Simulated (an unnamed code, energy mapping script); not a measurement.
# Spin model of VS2 in the CdI2 structure from collinear orders

Aim: the exchange couplings of VS2 in the CdI2 structure from the energies of a few collinear orders, and the ordering temperature that they give.

Calculated with the unnamed code; PBE with U = 2.11 eV on V d, ortho-atomic projectors; plane waves, U on orthogonalised atomic orbitals unless named otherwise, collinear spin, no spin–orbit coupling.

## (1) The structure

It takes space group P-3m1 (No. 164, trigonal). The conventional cell has a = 3.239 Å, b = 3.239 Å, c = 5.319 Å, α = 90.00°, β = 90.00°, γ = 120.00°. Nearest to V lie 6 S at 2.35 Å. Nearest to S lie 3 V at 2.35 Å. CdI2 prototype, lattice guessed from radii. Farther neighbours and most contacts between anions are not listed.

This cell was built for the study (CdI2 prototype, lattice guessed from radii), not taken from an experiment; the compound need not form in this structure.

The cell was relaxed beforehand in the unnamed code under PBEsol with U = 3.2 eV on V d, ortho-atomic projectors, D3(BJ) dispersion, from parallel moments.

The U corrects the self-interaction that lets semilocal functionals spread d and f electrons too far. Its value here is typed, not computed.

## (2) Seed run in the crystal's own cell

A corrected shell can settle in several orbital fillings. One parallel run, with an occupation width a fifth wider than the orders use, therefore is to supply the occupation matrices. All orders start from them.

File input.yaml:

```yaml
crystal:
  lattice:
    - [3.238869473, 2.7548e-05, 0.0]
    - [-1.619458594, 2.80492947, 0.0]
    - [0.0, 0.0, 5.318783463]
  atoms:
    - { symbol: V, position: [0.0, 0.0, 0.0], spin: 2.0 }
    - { symbol: S, position: [0.333333333, 0.666666667, 0.269072003] }
    - { symbol: S, position: [0.666666667, 0.333333333, 0.730927997] }
magnetization:
  spin_polarized: true
kpoints:
  mp_grid: { grid: [11, 11, 6] }
hamiltonian:
  xc: pbe
  hubbard:
    sites: [{ species: V, l: d, u_eff: 2.11 }]
    projectors: ortho-atomic
scf:
  occupations: { method: fermi_dirac, width: 0.06 }
output:
  eigenvalues: true
```

The run is started by

```
dft run input.yaml --threads 4 --pin off --max-ram 8192MiB --backend cpu --events-out ev --progress --plain --runs-dir out
```

Numbers of over 12 decimals in the logs are rounded to 6 here.

The log of the run:

```text
Engine: dft, aarch64-unknown-linux-gnu
Pseudopotentials: kind: paw
Pseudopotential: V, paw, valence charge 13, recommended cutoff 420 eV (normal), V.paw
Pseudopotential: S, paw, valence charge 6, recommended cutoff 420 eV (normal), S.paw
Functional definition: PBE
  parameter kappa = 0.804
  parameter beta = 0.066725
  exchange = pbe_x(kappa = kappa, mu = beta*pi^2/3)
  correlation = pbe_c(beta = beta)
Crystal: 3 atoms, lattice volume = 48.320 Å³
Basis set: ecut = 420 eV, 953 PW (Γ)
Bands: 18, of which v1, the nominal top of the filled ones, is band 13 counted from 1 (12 counted from 0)
Symmetry: 12 space group operations
Space group: P-3m1 (ITA 164), of the structure as read, at distance tolerance 3.6e-5 Å
Magnetic group: BNS 164.85 (UNI 1315), of the structure as read, at distance tolerance 3.6e-5 Å
k-points: 84 of 726
Non-local potential: V, projectors of the file, l = 0: 3, l = 1: 2, l = 2: 3, l = 3: 1
Non-local potential: S, projectors of the file, l = 0: 2, l = 1: 2, l = 2: 2
PAW form: soft (Blöchl's): semilocal exchange-correlation on the pseudo side does not see the compensation charge
PAW one-centre angular grid: V, 590 points (default); XC on 64 Gauss nodes
PAW one-centre angular grid: S, 110 points (default); XC on 64 Gauss nodes
Initial density: superposition of atomic densities (chi_scale 0.1, normalization cell, long waves kept (reshape's long-wave potential 0.02 eV rms))
Starting moments: Σ|m| = 2 μB on 1 of 3 sites
Initial wavefunctions: pseudopotential atomic-orbital guess
Functional: x = pbe(κ = 0.804, μ = 0.219515), c = pbe(β = 0.066725)
SCF iter   1: F=—  HF=-4717.012693 eV  |F-HF|=—  |Δ(HF+E_count)|=         —  Δρ=3.71e-2 (↑3.25e-2 ↓3.71e-2)  dr2=3.13e0  dr2_m=3.24e-1  M=1.163 μB ∫|m|=1.971 μB  β_m=0.30  ethr=3.10e-3  ⟨swp⟩=5.1  Hψ=14715  notcnv=0
preconditioner: auto → Kerker (q_TF=auto, 2.445 Å⁻¹)  [metal: Δε(μ)=0.028 eV  Ē_g=8.485 eV  σ=0.060 eV  W_gap=0.12  n_scr=10 (ndim 8)  ℏωp=22.0 eV  f_vac=0.000  D(μ)=1.56/eV (n_scr^D=10)]
spin=Collinear: Kerker preconditioning applied to the charge; magnetization (m = ρ↑ − ρ↓) channel mixes plain (no charge-response kernel on spin).
SCF iter   2: F=—  HF=-4716.918906 eV  |F-HF|=—  |Δ(HF+E_count)|=   9.38e-2  Δρ=3.01e-2 (↑3.01e-2 ↓2.67e-2)  dr2=1.57e0  dr2_m=2.32e-1  M=1.094 μB ∫|m|=1.898 μB  β_m=0.30  ethr=3.10e-3  ⟨swp⟩=1.9  Hψ=4682  notcnv=0  defer=55
SCF iter   3: F=—  HF=-4716.665271 eV  |F-HF|=—  |Δ(HF+E_count)|=   2.54e-1  Δρ=1.85e-2 (↑1.62e-2 ↓1.85e-2)  dr2=2.87e-1  dr2_m=1.17e-1  M=1.082 μB ∫|m|=1.911 μB  β_m=0.30  ethr=3.10e-3  ⟨swp⟩=2.1  Hψ=4895  notcnv=0  defer=55
[...]
SCF iter   9: F=—  HF=-4716.727857 eV  |F-HF|=—  |Δ(HF+E_count)|=   3.69e-3  Δρ=3.75e-3 (↑3.75e-3 ↓3.62e-3)  dr2=8.06e-5  dr2_m=5.98e-3  M=1.040 μB ∫|m|=1.836 μB  β_m=0.58  ethr=2.29e-7  ⟨swp⟩=2.0  Hψ=5230  notcnv=0  defer=74
[...]
SCF iter  16: F=—  HF=-4716.737467 eV  |F-HF|=—  |Δ(HF+E_count)|=   8.88e-7  Δρ=2.73e-5 (↑2.73e-5 ↓5.32e-6)  dr2=3.68e-7  dr2_m=8.25e-8  M=1.032 μB ∫|m|=1.749 μB  β_m=0.89  ethr=1.72e-8  ⟨swp⟩=2.4  Hψ=4931  notcnv=0  defer=72
SCF iter  17: F=-4716.737468 eV  HF=-4716.737468 eV  |F-HF|=5.48e-10  |Δ(HF+E_count)|=   9.58e-7  Δρ=3.58e-6 (↑3.58e-6 ↓2.04e-6)  dr2=1.82e-8  dr2_m=1.34e-9  M=1.031 μB ∫|m|=1.749 μB  ethr=4.00e-10  ⟨swp⟩=3.6  Hψ=10269  notcnv=0
SCF 1 converged in 17 iterations: F = -4716.737468 eV  dr2 = 1.82e-8
[...]
Starting moments: Σ|m| = 2 μB on 1 of 3 sites; this step starts from the density that it was given
[...]
spin=Collinear: Kerker preconditioning applied to the charge; magnetization (m = ρ↑ − ρ↓) channel mixes plain (no charge-response kernel on spin).
[...]
SCF 2 converged in 8 iterations: F = -4716.737468 eV  dr2 = 1.38e-8
an SCF from another whole filling of 1 corrected shell (1 electron), with the run's symmetry operations kept, reached no lower state that the run goes on to. This is no proof of a minimum. Whole fillings of corrected shells: 1 of 1 tried, 0 with no close
SCF converged after 17 iterations
Magnetization: 1.0315 μB (13.0157 up, 11.9843 down)
Absolute magnetization: 1.7486 μB (∫|ρ↑−ρ↓|, with the PAW one-centre terms)
Spin contamination: 0.1631 ħ² per cell (⟨S²⟩ above its minimum at these occupations)
Per-site moments (μB) at R_I (Å): [(1.150833, 0.971340), (-0.142844, 0.971340), (-0.142844, 0.971340)]
Free energy (F): -4716.737468 eV
Harris-Foulkes:  -4716.737468 eV  (|F-HF|=5.48e-10)
Internal energy: -4716.729158 eV  (E = F + TS)
E sigma→0 (E₀):  -4716.733313 eV
Entropy (-TS):   -0.008310 eV (-2.770 meV/atom)
Fermi energy:    10.283170 eV
--- Per-component energies (eV) ---
  E_band       = -198.619868
  E_kinetic    = 551.102326
  E_local      = -1717.075360  (includes V_loc(G=0)·N_el)
  E_nonlocal   = 10.811223
  E_hartree    = 752.180494
  E_xc         = -325.635859
  E_vxc        = -341.584879  (∫ρ·V_xc dr)
  E_hubbard    = 2.133226  (on-site DFT+U / exact-exchange correction)
  E_vhub       = 0.281036  (the Hubbard potential's part of the band-sum identity)
  E_paw        = -2312.773073  (= ΣΔE_a)
  E_vpaw       = -206.517784  (= ΣTr[D̂ρ^β])
  E_aug_tail   = 0.000266  (compensation charges beyond the density's cutoff)
  E_ewald      = -1677.472400
  E_smearing   = -0.008310  (= −TS)
  E_closure    = 0.000000  (closes the sum)
  Σ components = -4716.737468   (vs F -4716.737468, Δ=0.00e0)
--- Band table (eV; the first three rows and the last of 168) ---
  k-point 0 ↑: bands = [... 9 lower, 9.2810, 9.3675, 9.3675, 10.6497, 10.6542, 10.6542, 13.0814, 13.0814, ... 1 higher]
  k-point 1 ↑: bands = [... 9 lower, 8.8766, 9.3604, 9.3604, 10.5458, 10.5458, 10.5902, 13.2388, 13.2388, ... 1 higher]
  k-point 2 ↑: bands = [... 9 lower, 7.8429, 9.3468, 9.3468, 10.3517, 10.3517, 10.5282, 13.5388, 13.5388, ... 1 higher]
  k-point 83 ↓: bands = [... 9 lower, 6.2885, 7.7304, 7.9569, 11.8081, 12.1527, 12.5868, 13.6968, 14.2841, ... 1 higher]
Occupation matrices written to <dir>
```

Wall time 30 s (4 threads of Arm Neoverse N1, shared host); peak memory 0.61 GiB; 1.7 min of CPU time.

Reading the cycles: dr2 is the Hartree energy of the density residual (eV), the measure of convergence; HF is the Harris–Foulkes estimate of the energy, which meets the free energy F at convergence.

Read from the output:

```yaml
final_state: ferromagnetic
electrons_in_the_corrected_shells: 3.778 e
largest_moment: 1.151 μB
```

## (3) Order 1: parallel, cell A of 6 atoms

The parallel order is the zero of energy for this cell and mesh.

File input.yaml:

```yaml
crystal:
  lattice:
    - [-3.238869473, -2.7548e-05, 0.0]
    - [-4.7715e-05, 5.609886488, 0.0]
    - [1.619458594, -2.80492947, -5.318783463]
  atoms:
    - { symbol: V, position: [0.0, 0.0, 0.0], spin: 2.0 }
    - { symbol: V, position: [0.5, 0.5, 0.0], spin: 2.0 }
    - { symbol: S, position: [0.865463999, 0.198797332, 0.730927997] }
    - { symbol: S, position: [0.365463999, 0.698797332, 0.730927997] }
    - { symbol: S, position: [0.134536001, 0.801202668, 0.269072003] }
    - { symbol: S, position: [0.634536001, 0.301202668, 0.269072003] }
magnetization:
  spin_polarized: true
kpoints:
  mp_grid: { grid: [10, 7, 10] }
hamiltonian:
  xc: pbe
  hubbard:
    sites:
      - { species: V, l: d, u_eff: 2.11 }
      - { site: 0, l: d, u_eff: 2.11, starting_ns: [{ spin: up, occupation_matrix: v1_major }, { spin: down, occupation_matrix: v1_minor }] }
      - { site: 1, l: d, u_eff: 2.11, starting_ns: [{ spin: up, occupation_matrix: v1_major }, { spin: down, occupation_matrix: v1_minor }] }
    projectors: ortho-atomic
    occupation_matrices:
      v1_major:
        matrix:
          - [0.709, 0.0, 0.0, 0.0, 0.0]
          - [0.0, 0.521, 0.0, 0.0, -0.04]
          - [0.0, 0.0, 0.521, -0.04, 0.0]
          - [0.0, 0.0, -0.04, 0.43, 0.0]
          - [0.0, -0.04, 0.0, 0.0, 0.43]
      v1_minor:
        matrix:
          - [0.126, 0.0, 0.0, 0.0, 0.0]
          - [0.0, 0.293, 0.0, 0.0, 0.104]
          - [0.0, 0.0, 0.293, 0.104, 0.0]
          - [0.0, 0.0, 0.104, 0.227, 0.0]
          - [0.0, 0.104, 0.0, 0.0, 0.227]
scf:
  occupations: { method: fermi_dirac, width: 0.05 }
output:
  eigenvalues: true
```

The log of the run:

```text
Warning: crystal.symmetry: narrowed to the stabiliser of the occupation matrices — unitary ops 8 → 4; lowered by the specified shells (site 0, l: d), (site 1, l: d); largest admitted image defect 2.2e-16, smallest excluded 5.3e-6 — at a rounding scale rather than a splitting's, so precision (not physics) most likely lowered the group: (i) a fixed point transcribed at too few decimals — re-emit the block at full precision (to 7 decimals or more, rounded to nearest) from a symmetrised source (a converged report's `n_mat` / `n_mat_spinor`) (of a frozen-density pass: in the run whose state it reads); [rest of the remark cut]
[...]
Crystal: 6 atoms, lattice volume = 96.641 Å³
Basis set: ecut = 420 eV, 1897 PW (Γ)
Bands: 33, of which v1, the nominal top of the filled ones, is band 25 counted from 1 (24 counted from 0)
Symmetry: 4 space group operations
k-points: 352 of 700
[...]
Starting moments: Σ|m| = 4 μB on 2 of 6 sites
[...]
SCF iter   1: F=—  HF=-9434.385155 eV  |F-HF|=—  |Δ(HF+E_count)|=         —  Δρ=4.18e-2 (↑3.45e-2 ↓4.18e-2)  dr2=7.09e0  dr2_m=8.05e-1  M=2.300 μB ∫|m|=3.680 μB  β_m=0.30  ethr=3.10e-3  ⟨swp⟩=6.8  Hψ=98937  notcnv=0
[...]
SCF iter  15: F=—  HF=-9433.471009 eV  |F-HF|=—  |Δ(HF+E_count)|=   8.38e-5  Δρ=3.39e-4 (↑3.39e-4 ↓3.32e-4)  dr2=2.32e-7  dr2_m=9.96e-5  M=2.051 μB ∫|m|=3.531 μB  β_m=0.30  ethr=1.73e-9  ⟨swp⟩=2.5  Hψ=41858  notcnv=0  defer=921
[...]
spin-set hold released at iteration 15 (site moments' squared step at or under half its running peak, from the soft ceiling on): the magnetisation degrees of freedom join the quasi-Newton model from the next iteration; the mixer history was flushed
SCF iter  16: F=—  HF=-9433.471071 eV  |F-HF|=—  |Δ(HF+E_count)|=   6.19e-5  Δρ=3.39e-4 (↑3.39e-4 ↓2.81e-4)  dr2=3.90e-6  dr2_m=8.46e-5  M=2.050 μB ∫|m|=3.526 μB  β_m=0.43  ethr=2.00e-10  ⟨swp⟩=6.7  Hψ=86566  notcnv=0
[...]
SCF iter  22: F=-9433.471334 eV  HF=-9433.471334 eV  |F-HF|=5.73e-9  |Δ(HF+E_count)|=   4.36e-8  Δρ=2.39e-6 (↑2.39e-6 ↓7.84e-7)  dr2=8.30e-9  dr2_m=1.19e-9  M=2.049 μB ∫|m|=3.486 μB  ethr=1.10e-10  ⟨swp⟩=1.0  Hψ=65445  notcnv=0
SCF 1 converged in 22 iterations: F = -9433.471334 eV  dr2 = 8.30e-9
[...]
SCF converged after 22 iterations
Magnetization: 2.0487 μB (26.0244 up, 23.9756 down)
Absolute magnetization: 3.4862 μB (∫|ρ↑−ρ↓|, with the PAW one-centre terms)
[...]
Per-site moments (μB) at R_I (Å): [(1.145744, 0.971340), (1.145744, 0.971340), (-0.143176, 0.971340), (-0.143176, 0.971340), (-0.143176, 0.971340), (-0.143176, 0.971340)]
Free energy (F): -9433.471334 eV
[...]
Internal energy: -9433.460073 eV  (E = F + TS)
E sigma→0 (E₀):  -9433.465703 eV
Entropy (-TS):   -0.011261 eV (-1.877 meV/atom)
Fermi energy:    10.298377 eV
[...]
--- Specified on-site occupations, and those of the state reported ---
  electrons in the specified blocks: 7.5540 specified, 7.5541 found
  site 0 (l=d) ↑: largest change of an orbital's occupation 0.0045; electrons 2.6110 specified, 2.6071 found; spectral distance 0.0036
[...]
site 1 (l=d) ↓: largest change of an orbital's occupation 0.0015; electrons 1.1660 specified, 1.1699 found; spectral distance 0.0019
[...]
--- Band table (eV; the first three rows and the last of 704) ---
  k-point 0 ↑: bands = [... 21 lower, 9.1175, 9.2763, 9.3667, 9.3722, 10.4305, 10.6519, 10.6552, 10.6554, ... 4 higher]
  k-point 1 ↑: bands = [... 21 lower, 9.0866, 9.1291, 9.3639, 9.3695, 10.4305, 10.6126, 10.6128, 10.6247, ... 4 higher]
  k-point 2 ↑: bands = [... 21 lower, 8.8764, 9.1382, 9.3569, 9.3624, 10.4303, 10.5077, 10.5079, 10.5737, ... 4 higher]
  k-point 351 ↓: bands = [... 21 lower, 8.2971, 8.7283, 8.7994, 10.6577, 10.8966, 12.1560, 12.2089, 12.9868, ... 4 higher]
Occupation matrices written to <dir>
```

Run time: 2.6 min. Hardware: 4 threads; peak memory 1.9 GiB.

Spin moment in the sphere by atom:

| atom | spin moment in the sphere (μB) |
| --- | --- |
| V1 | 1.15 |
| V2 | 1.15 |
| S3 | -0.14 |
| S4 | -0.14 |
| S5 | -0.14 |
| S6 | -0.14 |

The run ends ferromagnetic.

## (4) Compensated +− start in cell A (6 atoms)

This order reverses 4 of the 6 neighbours at 3.24 Å and 2 of the 2 neighbours at 5.32 Å, counted for an average magnetic atom.

input.yaml: that of step 3 with these lines changed.

```diff
@@ -7,3 +7,3 @@
     - { symbol: V, position: [0.0, 0.0, 0.0], spin: 2.0 }
-    - { symbol: V, position: [0.5, 0.5, 0.0], spin: 2.0 }
+    - { symbol: V, position: [0.5, 0.5, 0.0], spin: -2.0 }
     - { symbol: S, position: [0.865463999, 0.198797332, 0.730927997] }
@@ -22,3 +22,3 @@
       - { site: 0, l: d, u_eff: 2.11, starting_ns: [{ spin: up, occupation_matrix: v1_major }, { spin: down, occupation_matrix: v1_minor }] }
-      - { site: 1, l: d, u_eff: 2.11, starting_ns: [{ spin: up, occupation_matrix: v1_major }, { spin: down, occupation_matrix: v1_minor }] }
+      - { site: 1, l: d, u_eff: 2.11, starting_ns: [{ spin: up, occupation_matrix: v1_minor }, { spin: down, occupation_matrix: v1_major }] }
     projectors: ortho-atomic
```

The log of the run:

```text
[...]
Crystal: 6 atoms, lattice volume = 96.641 Å³
Basis set: ecut = 420 eV, 1897 PW (Γ)
Bands: 33, of which v1, the nominal top of the filled ones, is band 25 counted from 1 (24 counted from 0)
Symmetry: 2 space group operations
k-points: 352 of 700
[...]
Starting moments: Σ|m| = 4 μB on 2 of 6 sites
[...]
SCF iter   1: F=—  HF=-9434.287237 eV  |F-HF|=—  |Δ(HF+E_count)|=         —  Δρ=3.66e-2 (↑3.66e-2 ↓3.66e-2)  dr2=7.91e0  dr2_m=6.44e-1  M=0.000 μB ∫|m|=3.407 μB  β_m=0.30  ethr=3.10e-3  ⟨swp⟩=6.4  Hψ=49488  notcnv=0  defer=91
[...]
SCF iter  21: F=-9433.406438 eV  HF=-9433.406438 eV  |F-HF|=1.04e-9  |Δ(HF+E_count)|=   1.13e-7  Δρ=6.09e-7 (↑6.09e-7 ↓6.09e-7)  dr2=1.69e-9  dr2_m=7.61e-11  M=0.000 μB ∫|m|=2.937 μB  ethr=4.31e-11  ⟨swp⟩=1.0  Hψ=33195  notcnv=0
SCF 1 converged in 21 iterations: F = -9433.406438 eV  dr2 = 1.69e-9
[...]
SCF converged after 21 iterations
Magnetization: 0.0000 μB (25.0000 up, 25.0000 down)
Absolute magnetization: 2.9370 μB (∫|ρ↑−ρ↓|, with the PAW one-centre terms)
[...]
Per-site moments (μB) at R_I (Å): [(1.119202, 0.971340), (-1.119202, 0.971340), (0.039699, 0.971340), (-0.039699, 0.971340), (0.039699, 0.971340), (-0.039699, 0.971340)]
Free energy (F): -9433.406438 eV
[...]
Internal energy: -9433.385056 eV  (E = F + TS)
E sigma→0 (E₀):  -9433.395747 eV
Entropy (-TS):   -0.021382 eV (-3.564 meV/atom)
Fermi energy:    10.058609 eV
[...]
--- Specified on-site occupations, and those of the state reported ---
  electrons in the specified blocks: 7.5540 specified, 7.5760 found
[...]
--- Band table (eV; the first three rows and the last of 704) ---
  k-point 0 ↑: bands = [... 21 lower, 9.1024, 9.5674, 10.1009, 10.5083, 10.5138, 10.5641, 10.9242, 12.0218, ... 4 higher]
  k-point 1 ↑: bands = [... 21 lower, 9.2523, 9.5694, 9.8477, 10.4660, 10.4663, 10.4741, 11.1052, 12.0394, ... 4 higher]
  k-point 2 ↑: bands = [... 21 lower, 9.1722, 9.3817, 9.5711, 10.3623, 10.3685, 10.4374, 11.3028, 12.0756, ... 4 higher]
  k-point 351 ↓: bands = [... 21 lower, 8.3113, 8.5872, 8.7829, 9.3543, 9.7056, 11.0208, 12.0413, 12.3560, ... 4 higher]
Occupation matrices written to <dir>
```

Run time: 73 s. Hardware: 4 threads; peak memory 1.8 GiB.

Spin moment in the sphere by atom:

| atom | spin moment in the sphere (μB) |
| --- | --- |
| V1 | 1.12 |
| V2 | -1.12 |
| S3 | 0.04 |
| S4 | -0.04 |
| S5 | 0.04 |
| S6 | -0.04 |

The run ends antiferromagnetic, 34.98 meV a magnetic atom above the parallel order of its cell (energies taken at zero occupation width, not the printed F).

## (5) Run 3 (parallel; cell B, 6 atoms)

A new cell needs its own zero of energy.

This run holds the same structure in another cell (b 5.610 → 3.239 Å, c 6.227 → 10.638 Å, α 116.8 → 90.0°, β 105.1 → 90.0°, γ 90.0 → 120.0°).

File input.yaml:

```yaml
crystal:
  lattice:
    - [3.238869473, 2.7548e-05, 0.0]
    - [-1.619458594, 2.80492947, 0.0]
    - [0.0, 0.0, 10.637566926]
  atoms:
    - { symbol: V, position: [0.0, 0.0, 0.0], spin: 2.0 }
    - { symbol: V, position: [0.0, 0.0, 0.5], spin: 2.0 }
    - { symbol: S, position: [0.333333333, 0.666666667, 0.134536002] }
    - { symbol: S, position: [0.333333333, 0.666666667, 0.634536002] }
    - { symbol: S, position: [0.666666667, 0.333333333, 0.365463998] }
    - { symbol: S, position: [0.666666667, 0.333333333, 0.865463998] }
magnetization:
  spin_polarized: true
kpoints:
  mp_grid: { grid: [11, 11, 3] }
hamiltonian:
  xc: pbe
  hubbard:
    sites:
      - { species: V, l: d, u_eff: 2.11 }
      - { site: 0, l: d, u_eff: 2.11, starting_ns: [{ spin: up, occupation_matrix: v1_major }, { spin: down, occupation_matrix: v1_minor }] }
      - { site: 1, l: d, u_eff: 2.11, starting_ns: [{ spin: up, occupation_matrix: v1_major }, { spin: down, occupation_matrix: v1_minor }] }
    projectors: ortho-atomic
    occupation_matrices:
      v1_major:
        matrix:
          - [0.709, 0.0, 0.0, 0.0, 0.0]
          - [0.0, 0.521, 0.0, 0.0, -0.04]
          - [0.0, 0.0, 0.521, -0.04, 0.0]
          - [0.0, 0.0, -0.04, 0.43, 0.0]
          - [0.0, -0.04, 0.0, 0.0, 0.43]
      v1_minor:
        matrix:
          - [0.126, 0.0, 0.0, 0.0, 0.0]
          - [0.0, 0.293, 0.0, 0.0, 0.104]
          - [0.0, 0.0, 0.293, 0.104, 0.0]
          - [0.0, 0.0, 0.104, 0.227, 0.0]
          - [0.0, 0.104, 0.0, 0.0, 0.227]
scf:
  occupations: { method: fermi_dirac, width: 0.05 }
output:
  eigenvalues: true
```

The log of the run:

```text
[...]
Crystal: 6 atoms, lattice volume = 96.641 Å³
Basis set: ecut = 420 eV, 1919 PW (Γ)
Bands: 33, of which v1, the nominal top of the filled ones, is band 25 counted from 1 (24 counted from 0)
Symmetry: 12 space group operations
k-points: 62 of 363
[...]
Starting moments: Σ|m| = 4 μB on 2 of 6 sites
[...]
k-point 1 ↑: bands = [... 21 lower, 9.3468, 9.3603, 9.3603, 10.3523, 10.3523, 10.5276, 10.5463, 10.5463, ... 4 higher]
  k-point 2 ↑: bands = [... 21 lower, 9.0544, 9.1498, 9.2719, 9.8099, 10.4112, 10.5251, 10.5914, 10.7425, ... 4 higher]
  k-point 61 ↓: bands = [... 21 lower, 7.5262, 7.5909, 7.8097, 11.8821, 12.0799, 12.2099, 12.3369, 12.5804, ... 4 higher]
Occupation matrices written to <dir>
[key lines of the parts left out:]
SCF converged after 22 iterations
Magnetization: 2.0575 μB (26.0288 up, 23.9712 down)
Free energy (F): -9433.472369 eV
Fermi energy:    10.306895 eV
```

Wall time 28 s (4 threads); peak memory 0.64 GiB; 97 s of CPU time.

The run ends ferromagnetic. For each magnetic atom its energy differs from the parallel run of the first cell by -0.36 meV, an error that one common reference would have brought in.

(Continued in part 2 of 2.)

[Logs and program files are shortened in this print: banners, set-up blocks, solver, clock and traceback lines can be left out without a mark of their own.]

[Logs are printed without paths, hosts, clocks, repeated set-up lines and the standing remarks that a program may print on its own settings, such as how far it seeks lower states.]

[Hosts, paths, dates, database ids (printed as entryN), source tags and the programs' standing remarks are cut or masked in the printed files.]

[Where a cell is said to come from a database of computed structures, the database is the Materials Project.]
